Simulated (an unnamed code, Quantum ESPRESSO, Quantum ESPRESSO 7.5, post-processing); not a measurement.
# honeycomb AlN, 1 layer: response to a perpendicular field

How does honeycomb AlN, 1 layer respond to a gate-like field without added charge?

Main program and level: Quantum ESPRESSO 7.5; plane-wave DFT, RPBE, GBRV ultrasoft pseudopotentials made under PBE (geometry and cross-check by the unnamed code with PAW datasets; geometry under PBE).

Most raw output is cut from this account.

## Step 1: Set-up

The cell holds 2 atoms: 1 N and 1 Al. Its edges and angles: a = 3.130 Å, b = 3.130 Å, c = 17.000 Å, α = 90.0°, β = 90.0°, γ = 120.0°. It derives from AlN. Vacuum lies along c.

As a file:

```cif
data_structure
_symmetry_space_group_name_H-M 'P 1'
_symmetry_Int_Tables_number 1
_cell_length_a 3.1300
_cell_length_b 3.1300
_cell_length_c 17.0000
_cell_angle_alpha 90.000
_cell_angle_beta 90.000
_cell_angle_gamma 120.000
_cell_volume 144.23
loop_
_atom_site_label
_atom_site_type_symbol
_atom_site_fract_x
_atom_site_fract_y
_atom_site_fract_z
_atom_site_occupancy
N1 N 0.66667 0.33333 0.50000 1
Al2 Al 0.33333 0.66667 0.50000 1
```

This sheet is a model structure: its symmetry is held, and its stability is not tested here.

## Step 2: Relaxation with the unnamed code

The geometry comes first, from a plane-wave PAW code, so that the later runs on this slab share one structure.

File input.yaml:

```yaml
crystal:
  lattice:
    - [3.13, 0.0, 0.0]
    - [-1.565, 2.7106595138, 0.0]
    - [0.0, 0.0, 17.0]
  atoms:
    - { symbol: "N", position: [0.6666666667, 0.3333333333, 0.5] }
    - { symbol: Al, position: [0.3333333333, 0.6666666667, 0.5] }
kpoints:
  mp_grid: { grid: [12, 12, 1] }
hamiltonian:
  xc: pbe
scf:
  occupations: { method: fermi_dirac, width: 0.05 }
  convergence: { dr2_threshold: 1.0e-08 }
efield:
  axis: 3
  dipole_correction: true
  ramp_position: 0.97
  ramp_width: 0.04
relax:
  f_tol: 0.01
  cell: { fix: [c, alpha, beta] }
output:
  write_potential: true
  write_density: true
  volumetric_format: npy
```

On the command line:

```sh
$ dft run input.yaml --threads 2 --pin off --max-ram 4096MiB --backend cpu --events-out ev --progress --plain --runs-dir out
```

Elapsed: 4.2 s, on 2 threads of Arm Neoverse V2, shared host; peak memory 0.36 GiB; 8.1 s of CPU time.

Little changed from the start: no atom moved by 0.005 Å and no cell edge by 0.1 %.

This step gave:

- free energy: -923.2335 eV
- Fermi energy: -2.029 eV
- gap by band count: 2.905 eV
- symmetry operations: 6
- dipole along the normal: 9.29e-6 e·Å
- vacuum level at the upper face over a Fermi level inside the gap: 3.831 eV
- vacuum level at the lower face over a Fermi level inside the gap: 3.832 eV

## Step 3: SCF with pw.x: no field

The zero-field run is the reference. tefield and dipfield are on already, so that all runs share k-points and boundary.

Level of this step: plane-wave DFT, RPBE, GBRV ultrasoft pseudopotentials made under PBE (Quantum ESPRESSO 7.5). input_dft overrides the functional of the files.

File f0.in:

```
&control
  prefix = 'f0'
  outdir = './out'
  pseudo_dir = './pseudo'
  calculation = 'scf'
  tprnfor = .true.
  tefield = .true.
  dipfield = .true.
/
&system
  ibrav = 0
  nat = 2
  ntyp = 2
  ecutwfc = 40
  ecutrho = 200
  input_dft = 'rpbe'
  occupations = 'smearing'
  smearing = 'fd'
  degauss = 0.004
  edir = 3
  emaxpos = 0.97
  eopreg = 0.04
  eamp = 0.0
/
&electrons
  conv_thr = 1e-09
  mixing_beta = 0.4
  electron_maxstep = 120
  mixing_mode = 'plain'
/
ATOMIC_SPECIES
  N   14.0070  n_pbe_v1.2.uspp.F.UPF
  Al  26.9815  al_pbe_v1.uspp.F.UPF
CELL_PARAMETERS angstrom
  3.12706298886493 0.00000000000000 0.00000000000000
  -1.56353149443247 2.70811598759113 -0.00000000000000
  0.00000000000000 -0.00000000000000 17.00000000000000
ATOMIC_POSITIONS crystal
  N   0.666666666667 0.333333333333 0.499999680562
  Al  0.333333333333 0.666666666667 0.500000319438
K_POINTS automatic
  12 12 1 0 0 0
```

On the command line:

```sh
$ OMP_NUM_THREADS=1 mpirun -n 2 pw.x -nk 2 -in f0.in > f0.out
```

Read from the output:

| Property | Result |
| --- | --- |
| free energy | -367.5740 eV |
| Fermi energy | -1.771 eV |
| dipole along the normal | 0 e·Å |
| valence top, on the run's zero | -3.401 eV |
| conduction bottom, on the run's zero | -0.4622 eV |
| gap by band count | 2.939 eV |

The run needed 12 iterations to bring the estimated error under 1e-09 Ry.

## Step 4: Potential by pp.x

The vacuum level is read from the electrostatic potential (plot_num = 11), averaged over planes.

File f0.pot.in:

```
&inputpp
  prefix = 'f0'
  outdir = './out'
  filplot = 'f0.pot.dat'
  plot_num = 11
/
```

On the command line:

```sh
$ OMP_NUM_THREADS=1 mpirun -n 2 pp.x -in f0.pot.in > f0.pot.out
```

Read from the output:

```
slope of the potential above                                          : 3.40e-5 eV/Å
upper vacuum line continued to the top atoms, over the valence top    : 5.190 eV
slope of the potential below                                          : -2.93e-5 eV/Å
lower vacuum line continued to the bottom atoms, over the valence top : 5.191 eV
vacuum level at the upper face over the valence top of the mesh       : 5.191 eV
vacuum level at the lower face over the valence top of the mesh       : 5.191 eV
```

The vacuum is flat to 0.1 meV/Å, so its level is well defined. Inside the slab the curve depends on the local part of the pseudopotentials; only the vacuum level has a meaning of its own.

## Step 5: Bands along a path: no field

The density is frozen and the levels are solved along a path.

f0.bands.in, as its differences from the input of step 3:

```diff
@@ -1,7 +1,6 @@
 &control
-  prefix = 'f0'
+  prefix = 'f0.bands'
   outdir = './out'
   pseudo_dir = './pseudo'
-  calculation = 'scf'
-  tprnfor = .true.
+  calculation = 'bands'
   tefield = .true.
@@ -23,8 +22,9 @@
   eamp = 0.0
+  nbnd = 10
 /
 &electrons
-  conv_thr = 1e-09
+  conv_thr = 1e-07
   mixing_beta = 0.4
   electron_maxstep = 120
-  mixing_mode = 'plain'
+  mixing_mode = 'local-TF'
 /
@@ -40,3 +40,7 @@
   Al  0.333333333333 0.666666666667 0.500000319438
-K_POINTS automatic
-  12 12 1 0 0 0
+K_POINTS crystal_b
+4
+  0.0000000000 0.0000000000 0.0000000000 14
+  0.5000000000 0.0000000000 0.0000000000 14
+  0.3333333333 0.3333333333 0.0000000000 14
+  0.0000000000 0.0000000000 0.0000000000 1
```

On the command line:

```sh
$ cp -r out/f0.save out/f0.bands.save
$ cp out/f0.xml out/f0.bands.xml
$ OMP_NUM_THREADS=1 mpirun -n 2 pw.x -nk 2 -in f0.bands.in > f0.bands.out
```

Band numbers count within the set of bands kept for display. The electronic bands at the labelled points (eV, zero at the highest filled level of the SCF mesh; v1 is the highest filled band, c1 the lowest empty one):

```csv
point,v3,v2,v1,c1,c2,c3,c4
Γ,-2.24,-0.70,-0.70,2.94,4.69,4.96,6.19
halfway,-2.98,-1.45,-1.11,4.51,5.57,6.27,7.18
M,-4.83,-1.47,-0.29,5.39,6.22,8.33,9.40
halfway,-4.54,-2.37,-0.16,5.67,7.20,8.60,9.25
K,-3.84,-3.62,0.00,6.08,8.15,8.40,9.23
halfway,-3.24,-1.54,-1.21,4.99,5.75,6.71,7.42
Γ,-2.24,-0.70,-0.70,2.94,4.69,4.96,6.19
```

Along this path the valence top lies at K and the conduction bottom at Γ.

## Step 6: Ground state: field 0.1 V/Å

eamp is the field in Hartree atomic units (1 a.u. = 51.42 V/Å). With dipfield on, it is the field in the vacuum beside an isolated sheet. The run starts from the density of the one before.

f1.in, as its differences from the input of step 3:

```diff
@@ -1,3 +1,3 @@
 &control
-  prefix = 'f0'
+  prefix = 'f1'
   outdir = './out'
@@ -22,3 +22,3 @@
   eopreg = 0.04
-  eamp = 0.0
+  eamp = 0.00194469
 /
@@ -29,2 +29,3 @@
   mixing_mode = 'plain'
+  startingpot = 'file'
 /
```

On the command line:

```sh
$ cp -r out/f0.save out/f1.save
$ OMP_NUM_THREADS=1 mpirun -n 2 pw.x -nk 2 -in f1.in > f1.out
```

Read from the output:

- free energy: -367.5746 eV
- Fermi energy: -1.831 eV
- dipole along the normal: 0.01276 e·Å
- valence top, on the run's zero: -3.388 eV
- conduction bottom, on the run's zero: -0.4547 eV
- gap by band count: 2.933 eV

The dipole goes from 0.0000 to 0.0128 e Å, 0.1276 e Å per V/Å.

## Step 7: Electrostatic potential

File f1.pot.in:

```
&inputpp
  prefix = 'f1'
  outdir = './out'
  filplot = 'f1.pot.dat'
  plot_num = 11
/
```

On the command line:

```sh
$ OMP_NUM_THREADS=1 mpirun -n 2 pp.x -in f1.pot.in > f1.pot.out
```

This step gave:

- slope of the potential above: 0.1000 eV/Å
- upper vacuum line continued to the top atoms, over the valence top: 5.055 eV
- slope of the potential below: 0.09996 eV/Å
- lower vacuum line continued to the bottom atoms, over the valence top: 5.328 eV

The slope in the vacuum is 0.100 eV/Å for an applied 0.10 V/Å, as it should be.

## Step 8: SCF with pw.x: field 0.2 V/Å

f2.in, as its differences from the input of step 6:

```diff
@@ -1,3 +1,3 @@
 &control
-  prefix = 'f1'
+  prefix = 'f2'
   outdir = './out'
@@ -22,3 +22,3 @@
   eopreg = 0.04
-  eamp = 0.00194469
+  eamp = 0.00388938
 /
```

On the command line:

```sh
$ cp -r out/f0.save out/f2.save
$ OMP_NUM_THREADS=1 mpirun -n 2 pw.x -nk 2 -in f2.in > f2.out
```

Numbers from this step:

* free energy: -367.5765 eV
* Fermi energy: -1.851 eV
* dipole along the normal: 0.02552 e·Å
* valence top, on the run's zero: -3.375 eV
* conduction bottom, on the run's zero: -0.4614 eV
* gap by band count: 2.914 eV

The dipole goes from 0.0000 to 0.0255 e Å, 0.1276 e Å per V/Å.

## Step 9: Potential by pp.x

File f2.pot.in:

```
&inputpp
  prefix = 'f2'
  outdir = './out'
  filplot = 'f2.pot.dat'
  plot_num = 11
/
```

On the command line:

```sh
$ OMP_NUM_THREADS=1 mpirun -n 2 pp.x -in f2.pot.in > f2.pot.out
```

Read from the output:

```
slope of the potential above                                          : 0.2000 eV/Å
upper vacuum line continued to the top atoms, over the valence top    : 4.921 eV
slope of the potential below                                          : 0.2000 eV/Å
lower vacuum line continued to the bottom atoms, over the valence top : 5.466 eV
```

The slope in the vacuum is 0.200 eV/Å for an applied 0.20 V/Å, as it should be.

## Step 10: Bands along a path: field 0.2 V/Å

f2.bands.in, as its differences from the input of step 5:

```diff
@@ -1,3 +1,3 @@
 &control
-  prefix = 'f0.bands'
+  prefix = 'f2.bands'
   outdir = './out'
@@ -21,3 +21,3 @@
   eopreg = 0.04
-  eamp = 0.0
+  eamp = 0.00388938
   nbnd = 10
```

On the command line:

```sh
$ cp -r out/f2.save out/f2.bands.save
$ cp out/f2.xml out/f2.bands.xml
$ OMP_NUM_THREADS=1 mpirun -n 2 pw.x -nk 2 -in f2.bands.in > f2.bands.out
```

Read from the output:

| Quantity | Value |
| --- | --- |
| conduction bottom, on the run's zero | -0.4613 eV |

Band numbers count within the set of bands kept for display. Electronic bands along the path, in eV, zero at the highest filled level of the SCF mesh; v1 is the highest filled band, c1 the lowest empty one:

```csv
point,v3,v2,v1,c1,c2,c3,c4
Γ,-2.24,-0.70,-0.70,2.91,4.27,4.97,6.09
halfway,-2.98,-1.45,-1.11,4.47,5.46,5.93,7.32
M,-4.83,-1.47,-0.29,5.38,6.22,8.31,9.07
halfway,-4.54,-2.37,-0.16,5.67,7.20,8.58,9.20
K,-3.84,-3.62,0.00,6.08,8.15,8.39,9.24
halfway,-3.24,-1.54,-1.21,4.93,5.74,6.25,7.61
Γ,-2.24,-0.70,-0.70,2.91,4.27,4.97,6.09
```

Upper empty bands that drop with the field can be states of the vacuum, held by the sawtooth; they depend on the cell's width.

Along this path the valence top lies at K and the conduction bottom at Γ.

## Step 11: SCF with pw.x: field 0.3 V/Å

f3.in, as its differences from the input of step 8:

```diff
@@ -1,3 +1,3 @@
 &control
-  prefix = 'f2'
+  prefix = 'f3'
   outdir = './out'
@@ -22,3 +22,3 @@
   eopreg = 0.04
-  eamp = 0.00388938
+  eamp = 0.00583407
 /
```

On the command line:

```sh
$ cp -r out/f0.save out/f3.save
$ OMP_NUM_THREADS=1 mpirun -n 2 pw.x -nk 2 -in f3.in > f3.out
```

Numbers from this step:

- free energy: -367.5797 eV
- Fermi energy: -1.836 eV
- dipole along the normal: 0.03829 e·Å
- valence top, on the run's zero: -3.364 eV
- conduction bottom, on the run's zero: -0.4863 eV
- gap by band count: 2.878 eV

The dipole goes from 0.0000 to 0.0383 e Å, 0.1276 e Å per V/Å.

## Step 12: Potential by pp.x

File f3.pot.in:

```
&inputpp
  prefix = 'f3'
  outdir = './out'
  filplot = 'f3.pot.dat'
  plot_num = 11
/
```

On the command line:

```sh
$ OMP_NUM_THREADS=1 mpirun -n 2 pp.x -in f3.pot.in > f3.pot.out
```

Numbers from this step:

| Item | Value |
| --- | --- |
| slope of the potential above | 0.3000 eV/Å |
| upper vacuum line continued to the top atoms, over the valence top | 4.789 eV |
| slope of the potential below | 0.2999 eV/Å |
| lower vacuum line continued to the bottom atoms, over the valence top | 5.606 eV |

The slope in the vacuum is 0.300 eV/Å for an applied 0.30 V/Å, as it should be.

Each curve counts from the valence top of its own run.

The runs together. The potential energy by z:

```csv
z (Å),potential at 0 V/Å (eV),potential at 0.1 V/Å (eV),potential at 0.2 V/Å (eV),potential at 0.3 V/Å (eV)
0,5.19,4.83,4.48,4.13
1,5.19,4.58,3.97,3.36
2,5.19,4.68,4.17,3.66
3,5.19,4.78,4.37,3.96
4,5.19,4.88,4.57,4.26
5,5.19,4.97,4.76,4.55
6,5.15,5.03,4.92,4.80
7,4.48,4.45,4.42,4.38
8,-6.05,-6.05,-6.06,-6.06
9,-6.05,-6.05,-6.05,-6.04
10,4.48,4.52,4.55,4.59
11,5.15,5.26,5.38,5.50
12,5.19,5.40,5.62,5.84
13,5.19,5.51,5.82,6.14
14,5.19,5.61,6.02,6.44
15,5.19,5.71,6.22,6.74
16,5.19,5.81,6.42,7.04
```

## Step 13: Bands along a path: field 0.3 V/Å

f3.bands.in, as its differences from the input of step 10:

```diff
@@ -1,3 +1,3 @@
 &control
-  prefix = 'f2.bands'
+  prefix = 'f3.bands'
   outdir = './out'
@@ -21,3 +21,3 @@
   eopreg = 0.04
-  eamp = 0.00388938
+  eamp = 0.00583407
   nbnd = 10
```

On the command line:

```sh
$ cp -r out/f3.save out/f3.bands.save
$ cp out/f3.xml out/f3.bands.xml
$ OMP_NUM_THREADS=1 mpirun -n 2 pw.x -nk 2 -in f3.bands.in > f3.bands.out
```

Band numbers count within the set of bands kept for display. The electronic bands at the labelled points (eV, zero at the highest filled level of the SCF mesh; v1 is the highest filled band, c1 the lowest empty one):

```csv
point,v3,v2,v1,c1,c2,c3,c4
Γ,-2.25,-0.70,-0.70,2.88,3.93,4.90,6.07
halfway,-2.98,-1.45,-1.11,4.40,5.24,5.79,7.18
M,-4.83,-1.47,-0.29,5.38,6.22,8.27,8.79
halfway,-4.54,-2.37,-0.16,5.66,7.20,8.54,9.10
K,-3.84,-3.62,0.00,6.08,8.15,8.37,9.24
halfway,-3.24,-1.54,-1.21,4.84,5.65,6.01,7.50
Γ,-2.25,-0.70,-0.70,2.88,3.93,4.90,6.07
```

Upper empty bands that drop with the field can be states of the vacuum, held by the sawtooth; they depend on the cell's width.

Along this path the valence top lies at K and the conduction bottom at Γ.

## Step 14: Density by pp.x

The density shows how far the electrons spill into the vacuum.

File f0.rho.in:

```
&inputpp
  prefix = 'f0'
  outdir = './out'
  filplot = 'f0.rho.dat'
  plot_num = 0
/
```

On the command line:

```sh
$ OMP_NUM_THREADS=1 mpirun -n 2 pp.x -in f0.rho.in > f0.rho.out
```

Numbers from this step:

```
electrons by integration : 8.000 e
```

Mean over planes. The valence density, planar mean by z:

z (Å), valence density, planar mean (e/Å³) and a bar:
```
      4.5      0.000 
      5.0      0.000 
      5.5      0.000 
      6.0      0.002 
      6.5      0.007 
      7.0      0.030 #
      7.5      0.119 #####
      8.0      0.412 #################
      8.5      0.748 ##############################
      9.0      0.412 #################
      9.5      0.119 #####
     10.0      0.030 #
     10.5      0.007 
     11.0      0.002 
     11.5      0.000 
     12.0      0.000 
     12.5      0.000
```

Valence density in the ca plane at fractional y = 0.333, with atoms of N within 0.2 Å of it. It is the smooth field of the valence electrons, not physical close to the nuclei.

Values in e/Å³, 5 rows by 16 columns, each cell a mean:
```
0.0 0.0 0.0 0.0 0.0 0.0 0.0 0.7 1.1 0.1 0.0 0.0 0.0 0.0 0.0 0.0
0.0 0.0 0.0 0.0 0.0 0.0 0.0 1.6 2.2 0.1 0.0 0.0 0.0 0.0 0.0 0.0
0.0 0.0 0.0 0.0 0.0 0.0 0.0 0.7 1.1 0.1 0.0 0.0 0.0 0.0 0.0 0.0
0.0 0.0 0.0 0.0 0.0 0.0 0.0 0.2 0.2 0.0 0.0 0.0 0.0 0.0 0.0 0.0
0.0 0.0 0.0 0.0 0.0 0.0 0.0 0.2 0.2 0.0 0.0 0.0 0.0 0.0 0.0 0.0
```
Columns run along c (17.0 Å), rows up along a (3.1 Å). Atoms in or near the plane, at fractional coordinates: N at (0.50, 0.67).

The density integrates to 8.000 electrons, as the 8 of the input ask.

## Step 15: Valence density

File f2.rho.in:

```
&inputpp
  prefix = 'f2'
  outdir = './out'
  filplot = 'f2.rho.dat'
  plot_num = 0
/
```

On the command line:

```sh
$ OMP_NUM_THREADS=1 mpirun -n 2 pp.x -in f2.rho.in > f2.rho.out
```

## Step 16: Charge moved by a field of 0.2 V/Å

This step gave:

* largest charge moved across a plane: 0.001072 e/Å²
* dipole step: -0.5452 eV

The planar mean by z:

```csv
z (Å),planar mean (e/Å³)
2,2.1e-8
3,2.2e-7
4,2.2e-6
5,2.0e-5
6,1.3e-4
7,6.4e-4
8,1.6e-4
9,-1.9e-4
10,-6.3e-4
11,-1.2e-4
12,-1.7e-5
13,-1.7e-6
14,-1.4e-7
15,-1.1e-8
```

[end of part 1 of 2]

[Logs are printed without paths, hosts, clocks, repeated set-up lines and the standing remarks that a program may print on its own settings, such as how far it seeks lower states.]

[Hosts, paths, dates, database ids (printed as entryN), source tags and the programs' standing remarks are cut or masked in the printed files.]

[Maps of the electrostatic potential energy from the unnamed code leave out the sawtooth potential of an applied field or a dipole correction, so their vacuum need not be flat; planar profiles and work functions include it.]
